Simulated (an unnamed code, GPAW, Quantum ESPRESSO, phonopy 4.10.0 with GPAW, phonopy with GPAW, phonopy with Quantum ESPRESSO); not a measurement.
# SiCl3 (Pm-3m): converging finite-displacement phonons, part 2 of 3

Which setting is enough for the force constants of SiCl3 (Pm-3m)?

Quantum ESPRESSO 7.5; DFT LDA, scalar-relativistic, plane waves, JTH PAW pseudopotentials (first level; the others are named where they enter).

So far, highest optical zone-centre mode (no LO-TO term) (cm⁻¹): step 5 (from forces to phonons, Quantum ESPRESSO LDA (own cell)) 211; step 7 (force constants by phonopy, cutoff 800 eV, LDA, phonopy 4.10.0 with GPAW) 215.

The structure was built from a prototype and need not be the compound's stable phase.

## 8. The two compared: Quantum ESPRESSO LDA JTH PAW 40 (own cell) and GPAW LDA 800

Both runs label their modes, so like is set beside like.

Worked out from the results:

| Item | Value |
| --- | --- |
| root-mean-square difference | 4.43 cm⁻¹ |
| largest difference | 6.66 cm⁻¹ |

Optical modes, paired by symmetry label. Frequencies side by side, by row:

```csv
q (reciprocal lattice),mode,Quantum ESPRESSO LDA JTH PAW 40 (own cell) (cm⁻¹),GPAW LDA 800 (cm⁻¹)
0 0 0,1,-221.1,-214.5
0 0 0,2,-221.1,-214.5
0 0 0,3,-221.1,-214.5
0 0 0,7,91.31,90.2
0 0 0,8,91.31,90.2
0 0 0,9,91.31,90.2
0 0 0,10,211.2,214.8
0 0 0,11,211.2,214.8
0 0 0,12,211.2,214.8
```

The largest difference on the solved modes is 6.7 cm⁻¹, 3.0 % of the first level's largest frequency in size, on a mode that goes from 221i to 214i cm⁻¹.

## 9. Displaced cells, cutoff 200 eV

Contents of forces.py:

```python
import os
import numpy as np
from ase.io import read, write
from gpaw import GPAW, PW, FermiDirac
from glob import glob
from ase.parallel import parprint, world

def calculator(label):
    return GPAW(mode=PW(200), xc='LDA', kpts={'size': (10, 10, 10), 'gamma': True}, occupations=FermiDirac(0.1),
                convergence={'forces': 1e-4, 'density': 1e-7}, maxiter=200, txt=label + '.txt')

forces = []
for name in sorted(glob('POSCAR-*')):
    atoms = read(name, format='vasp')
    atoms.calc = calculator(name.replace('POSCAR', 'disp'))
    forces.append(atoms.get_forces())
    parprint(name, 'energy', round(atoms.get_potential_energy(), 6), 'eV  largest force', round(float(abs(forces[-1]).max()), 5), 'eV/A', flush=True)
if world.rank == 0:
    np.save('forces.npy', np.array(forces))
```

Contents of POSCAR:

```
Si Cl
 1.0000000000000000
     4.6249203999999988    0.0000000000000000    0.0000000000000000
     0.0000000000000000    4.6249203999999988    0.0000000000000000
     0.0000000000000000    0.0000000000000000    4.6249203999999988
 Si  Cl 
   1   3
Direct
  0.0000000000000000  0.0000000000000000  0.0000000000000000
  0.5000000000000000  0.0000000000000000  0.0000000000000000
  0.0000000000000000  0.0000000000000000  0.5000000000000000
  0.0000000000000000  0.5000000000000000  0.0000000000000000
```

Contents of displace.py:

```python
import phonopy
from phonopy.interface.calculator import read_crystal_structure, write_supercells_with_displacements

cell, info = read_crystal_structure('POSCAR', interface_mode='vasp')
ph = phonopy.Phonopy(cell, supercell_matrix=[1, 1, 1], primitive_matrix='P')
ph.generate_displacements(distance=0.02)
write_supercells_with_displacements('vasp', ph.supercell, ph.supercells_with_displacements)
ph.save('phonopy_disp.yaml')
print(len(ph.supercells_with_displacements), 'displaced supercells of', len(ph.supercell), 'atoms')
```

Started as:

```sh
$ python displace.py
$ mpirun -n 4 gpaw python forces.py
```

Output:

```text
POSCAR-001 energy -14.475961 eV  largest force 0.0739 eV/A
POSCAR-002 energy -14.474775 eV  largest force 0.04559 eV/A
```

The largest force components lie between 0.046 and 0.074 eV/Å.

## 10. Force constants by phonopy, cutoff 200 eV

Contents of phonons.py:

```python
import numpy as np
import phonopy

ph = phonopy.load('phonopy_disp.yaml', produce_fc=False, is_nac=False)
f = np.load('forces.npy')
ph.forces = f - f.mean(axis=1, keepdims=True)
ph.produce_force_constants()
ph.symmetrize_force_constants()
ph.run_qpoints([[0, 0, 0]])
print('THz', np.round(ph.qpoints.frequencies[0], 3))
ph.set_irreps([0, 0, 0], degeneracy_tolerance=0.05)
ph.show_irreps()
```

Started as:

```sh
$ python phonons.py
```

Output:

```text
THz [-6.382 -6.382 -6.382 -0.     0.     0.     2.573  2.573  2.573  6.328
  6.328  6.328]

-------------------------------
  Irreducible representations
-------------------------------
q-point: [0. 0. 0.]
Point group: m-3m
Point group at q-point: m-3m

Original rotation matrices:

     1         2         3         4         5         6
 --------  --------  --------  --------  --------  --------
  1  0  0  -1  0  0   0 -1  0   0  1  0  -1  0  0   1  0  0
  0  1  0   0 -1  0   1  0  0  -1  0  0   0 -1  0   0  1  0
  0  0  1   0  0 -1   0  0  1   0  0 -1   0  0  1   0  0 -1

     7         8         9        10        11        12
 --------  --------  --------  --------  --------  --------
[...]
13        14        15        16        17        18
 --------  --------  --------  --------  --------  --------
[...]
37        38        39        40        41        42
[...]
43        44        45        46        47        48
[...]
Transformation matrix:

 1.000  0.000  0.000
 0.000  1.000  0.000
 0.000  0.000  1.000
[...]
C4^2       sgh       C2        sgd       C3        S6
[...]
C2        sgd       C3        S6        C4        S4
[...]
C3        S6        C2        sgd       C3        S6
[...]
C4        S4        C3        S6        C4        S4
[...]
C3        S6        C2        sgd       C3        S6
 --------  --------  --------  --------  --------  --------
[...]
C2        sgd       C3        S6        C4        S4
 --------  --------  --------  --------  --------  --------
[...]
0  0 -1   0  0  1   0  0 -1   0  0  1   0  0 -1   0  0  1
  0 -1  0   0  1  0  -1  0  0   1  0  0   0  1  0   0 -1  0

Character table:

  1 (  -6.382): T1u
    ( 3,   0.0) ( 3, 180.0) ( 1,   0.0) ( 1, 180.0) ( 1, 180.0) ( 1,   0.0)
    ( 1,   0.0) ( 1, 180.0) ( 1, 180.0) ( 1,   0.0) ( 1, 180.0) ( 1,   0.0)
    ( 1, 180.0) ( 1,   0.0) ( 1, 180.0) ( 1,   0.0) ( 0,   0.0) ( 0,   0.0)
[...]
4 (  -0.000): T1u
[...]
7 (   2.573): T2u
[...]
10 (   6.328): T1u
[...]
( 0,   0.0) ( 0,   0.0) ( 1, 180.0) ( 1,   0.0) ( 0,   0.0) ( 0,   0.0)
    ( 1, 180.0) ( 1,   0.0) ( 0,   0.0) ( 0,   0.0) ( 1,   0.0) ( 1, 180.0)
```

The highest optical mode goes from 211.2 cm⁻¹ in the first run to 211.1 cm⁻¹ in the same cell.

## 11. Side by side: Quantum ESPRESSO LDA JTH PAW 40 (own cell) and GPAW LDA 200

Worked out from the results:

* root-mean-square difference: 5.72 cm⁻¹
* largest difference: 8.25 cm⁻¹

Optical modes, paired by symmetry label. Frequencies side by side, by row:

```
q (reciprocal lattice)  mode  Quantum ESPRESSO LDA JTH PAW 40 (own cell) (cm⁻¹)  GPAW LDA 200 (cm⁻¹)
                 0 0 0     1                                             -221.1               -212.9
                 0 0 0     2                                             -221.1               -212.9
                 0 0 0     3                                             -221.1               -212.9
                 0 0 0     7                                              91.31                85.83
                 0 0 0     8                                              91.31                85.83
                 0 0 0     9                                              91.31                85.83
                 0 0 0    10                                              211.2                211.1
                 0 0 0    11                                              211.2                211.1
                 0 0 0    12                                              211.2                211.1
```

The largest difference on the solved modes is 8.2 cm⁻¹, 3.7 % of the first level's largest frequency in size, on a mode that goes from 221i to 213i cm⁻¹.

## 12. Displaced cells, cutoff 300 eV

forces.py: that of step 9 with these lines changed.

```diff
@@ -8,3 +8,3 @@
 def calculator(label):
-    return GPAW(mode=PW(200), xc='LDA', kpts={'size': (10, 10, 10), 'gamma': True}, occupations=FermiDirac(0.1),
+    return GPAW(mode=PW(300), xc='LDA', kpts={'size': (10, 10, 10), 'gamma': True}, occupations=FermiDirac(0.1),
                 convergence={'forces': 1e-4, 'density': 1e-7}, maxiter=200, txt=label + '.txt')
```

POSCAR is that of step 9.

displace.py is that of step 9.

Started as:

```sh
$ python displace.py
$ mpirun -n 4 gpaw python forces.py
```

Output:

```text
POSCAR-001 energy -15.247215 eV  largest force 0.07378 eV/A
POSCAR-002 energy -15.24603 eV  largest force 0.04635 eV/A
```

The largest force components lie between 0.046 and 0.074 eV/Å.

## 13. Force constants by phonopy, cutoff 300 eV

phonons.py is that of step 10.

Started as:

```sh
$ python phonons.py
```

Output:

```text
THz [-6.386 -6.386 -6.386 -0.     0.     0.     2.479  2.479  2.479  6.376
  6.376  6.376]

-------------------------------
  Irreducible representations
-------------------------------
q-point: [0. 0. 0.]
Point group: m-3m
Point group at q-point: m-3m

Original rotation matrices:

     1         2         3         4         5         6
 --------  --------  --------  --------  --------  --------
  1  0  0  -1  0  0   0 -1  0   0  1  0  -1  0  0   1  0  0
  0  1  0   0 -1  0   1  0  0  -1  0  0   0 -1  0   0  1  0
  0  0  1   0  0 -1   0  0  1   0  0 -1   0  0  1   0  0 -1

     7         8         9        10        11        12
 --------  --------  --------  --------  --------  --------
[...]
13        14        15        16        17        18
 --------  --------  --------  --------  --------  --------
[...]
37        38        39        40        41        42
[...]
43        44        45        46        47        48
[...]
Transformation matrix:

 1.000  0.000  0.000
 0.000  1.000  0.000
 0.000  0.000  1.000
[...]
C4^2       sgh       C2        sgd       C3        S6
[...]
C2        sgd       C3        S6        C4        S4
[...]
C3        S6        C2        sgd       C3        S6
[...]
C4        S4        C3        S6        C4        S4
[...]
C3        S6        C2        sgd       C3        S6
 --------  --------  --------  --------  --------  --------
[...]
C2        sgd       C3        S6        C4        S4
 --------  --------  --------  --------  --------  --------
[...]
0  0 -1   0  0  1   0  0 -1   0  0  1   0  0 -1   0  0  1
  0 -1  0   0  1  0  -1  0  0   1  0  0   0  1  0   0 -1  0

Character table:

  1 (  -6.386): T1u
    ( 3,   0.0) ( 3, 180.0) ( 1,   0.0) ( 1, 180.0) ( 1, 180.0) ( 1,   0.0)
    ( 1,   0.0) ( 1, 180.0) ( 1, 180.0) ( 1,   0.0) ( 1, 180.0) ( 1,   0.0)
    ( 1, 180.0) ( 1,   0.0) ( 1, 180.0) ( 1,   0.0) ( 0,   0.0) ( 0,   0.0)
[...]
4 (  -0.000): T1u
[...]
7 (   2.479): T2u
[...]
10 (   6.376): T1u
[...]
( 0,   0.0) ( 0,   0.0) ( 1, 180.0) ( 1,   0.0) ( 0,   0.0) ( 0,   0.0)
    ( 1, 180.0) ( 1,   0.0) ( 0,   0.0) ( 0,   0.0) ( 1,   0.0) ( 1, 180.0)
```

The highest optical mode goes from 211.2 cm⁻¹ in the first run to 212.7 cm⁻¹ in the same cell.

## 14. Side by side: Quantum ESPRESSO LDA JTH PAW 40 (own cell) and GPAW LDA 300

Worked out from the results:

```yaml
root_mean_square_difference: 6.9 cm⁻¹
largest_difference: 8.63 cm⁻¹
```

Optical modes, paired by symmetry label. Frequencies side by side, by row:

```
q (reciprocal lattice)  mode  Quantum ESPRESSO LDA JTH PAW 40 (own cell) (cm⁻¹)  GPAW LDA 300 (cm⁻¹)
                 0 0 0     1                                             -221.1                 -213
                 0 0 0     2                                             -221.1                 -213
                 0 0 0     3                                             -221.1                 -213
                 0 0 0     7                                              91.31                82.68
                 0 0 0     8                                              91.31                82.68
                 0 0 0     9                                              91.31                82.68
                 0 0 0    10                                              211.2                212.7
                 0 0 0    11                                              211.2                212.7
                 0 0 0    12                                              211.2                212.7
```

The largest difference on the solved modes is 8.6 cm⁻¹, 3.9 % of the first level's largest frequency in size, on a mode that goes from 91 to 83 cm⁻¹.

## 15. Forces on displaced atoms, cutoff 400 eV

forces.py: that of step 12 with these lines changed.

```diff
@@ -8,3 +8,3 @@
 def calculator(label):
-    return GPAW(mode=PW(300), xc='LDA', kpts={'size': (10, 10, 10), 'gamma': True}, occupations=FermiDirac(0.1),
+    return GPAW(mode=PW(400), xc='LDA', kpts={'size': (10, 10, 10), 'gamma': True}, occupations=FermiDirac(0.1),
                 convergence={'forces': 1e-4, 'density': 1e-7}, maxiter=200, txt=label + '.txt')
```

POSCAR is that of step 12.

displace.py is that of step 12.

Started as:

```sh
$ python displace.py
$ mpirun -n 4 gpaw python forces.py
```

Output:

```text
POSCAR-001 energy -15.27273 eV  largest force 0.07505 eV/A
POSCAR-002 energy -15.271519 eV  largest force 0.04696 eV/A
```

The largest force components lie between 0.047 and 0.075 eV/Å.

## 16. Force constants by phonopy, cutoff 400 eV

phonons.py is that of step 13.

Started as:

```sh
$ python phonons.py
```

Output:

```text
THz [-6.442 -6.442 -6.442 -0.     0.     0.     2.684  2.684  2.684  6.434
  6.434  6.434]

-------------------------------
  Irreducible representations
-------------------------------
q-point: [0. 0. 0.]
Point group: m-3m
Point group at q-point: m-3m

Original rotation matrices:

     1         2         3         4         5         6
 --------  --------  --------  --------  --------  --------
  1  0  0  -1  0  0   0 -1  0   0  1  0  -1  0  0   1  0  0
  0  1  0   0 -1  0   1  0  0  -1  0  0   0 -1  0   0  1  0
  0  0  1   0  0 -1   0  0  1   0  0 -1   0  0  1   0  0 -1

     7         8         9        10        11        12
 --------  --------  --------  --------  --------  --------
[...]
13        14        15        16        17        18
 --------  --------  --------  --------  --------  --------
[...]
37        38        39        40        41        42
[...]
43        44        45        46        47        48
[...]
Transformation matrix:

 1.000  0.000  0.000
 0.000  1.000  0.000
 0.000  0.000  1.000
[...]
C4^2       sgh       C2        sgd       C3        S6
[...]
C2        sgd       C3        S6        C4        S4
[...]
C3        S6        C2        sgd       C3        S6
[...]
C4        S4        C3        S6        C4        S4
[...]
C3        S6        C2        sgd       C3        S6
 --------  --------  --------  --------  --------  --------
[...]
C2        sgd       C3        S6        C4        S4
 --------  --------  --------  --------  --------  --------
[...]
0  0 -1   0  0  1   0  0 -1   0  0  1   0  0 -1   0  0  1
  0 -1  0   0  1  0  -1  0  0   1  0  0   0  1  0   0 -1  0

Character table:

  1 (  -6.442): T1u
    ( 3,   0.0) ( 3, 180.0) ( 1,   0.0) ( 1, 180.0) ( 1, 180.0) ( 1,   0.0)
    ( 1,   0.0) ( 1, 180.0) ( 1, 180.0) ( 1,   0.0) ( 1, 180.0) ( 1,   0.0)
    ( 1, 180.0) ( 1,   0.0) ( 1, 180.0) ( 1,   0.0) ( 0,   0.0) ( 0,   0.0)
[...]
4 (  -0.000): T1u
[...]
7 (   2.684): T2u
[...]
10 (   6.434): T1u
[...]
( 0,   0.0) ( 0,   0.0) ( 1, 180.0) ( 1,   0.0) ( 0,   0.0) ( 0,   0.0)
    ( 1, 180.0) ( 1,   0.0) ( 0,   0.0) ( 0,   0.0) ( 1,   0.0) ( 1, 180.0)
```

The highest optical mode goes from 211 cm⁻¹ in the first run to 215 cm⁻¹ in the same cell.

## 17. Side by side: Quantum ESPRESSO LDA JTH PAW 40 (own cell) and GPAW LDA 400

Worked out from the results:

```yaml
root_mean_square_difference: 4.23 cm⁻¹
largest_difference: 6.24 cm⁻¹
```

Optical modes, paired by symmetry label. Frequencies side by side, by row:

```csv
q (reciprocal lattice),mode,Quantum ESPRESSO LDA JTH PAW 40 (own cell) (cm⁻¹),GPAW LDA 400 (cm⁻¹)
0 0 0,1,-221.1,-214.9
0 0 0,2,-221.1,-214.9
0 0 0,3,-221.1,-214.9
0 0 0,7,91.31,89.52
0 0 0,8,91.31,89.52
0 0 0,9,91.31,89.52
0 0 0,10,211.2,214.6
0 0 0,11,211.2,214.6
0 0 0,12,211.2,214.6
```

The largest difference on the solved modes is 6.2 cm⁻¹, 2.8 % of the first level's largest frequency in size, on a mode that goes from 221i to 215i cm⁻¹.

[end of part 2 of 3]

[Host names and launcher messages were left out of these logs when they were recorded.]

[Logs are printed without paths, hosts, clocks, repeated set-up lines and the standing remarks that a program may print on its own settings, such as how far it seeks lower states.]

[Hosts, paths, dates, database ids (printed as entryN), source tags and the programs' standing remarks are cut or masked in the printed files.]
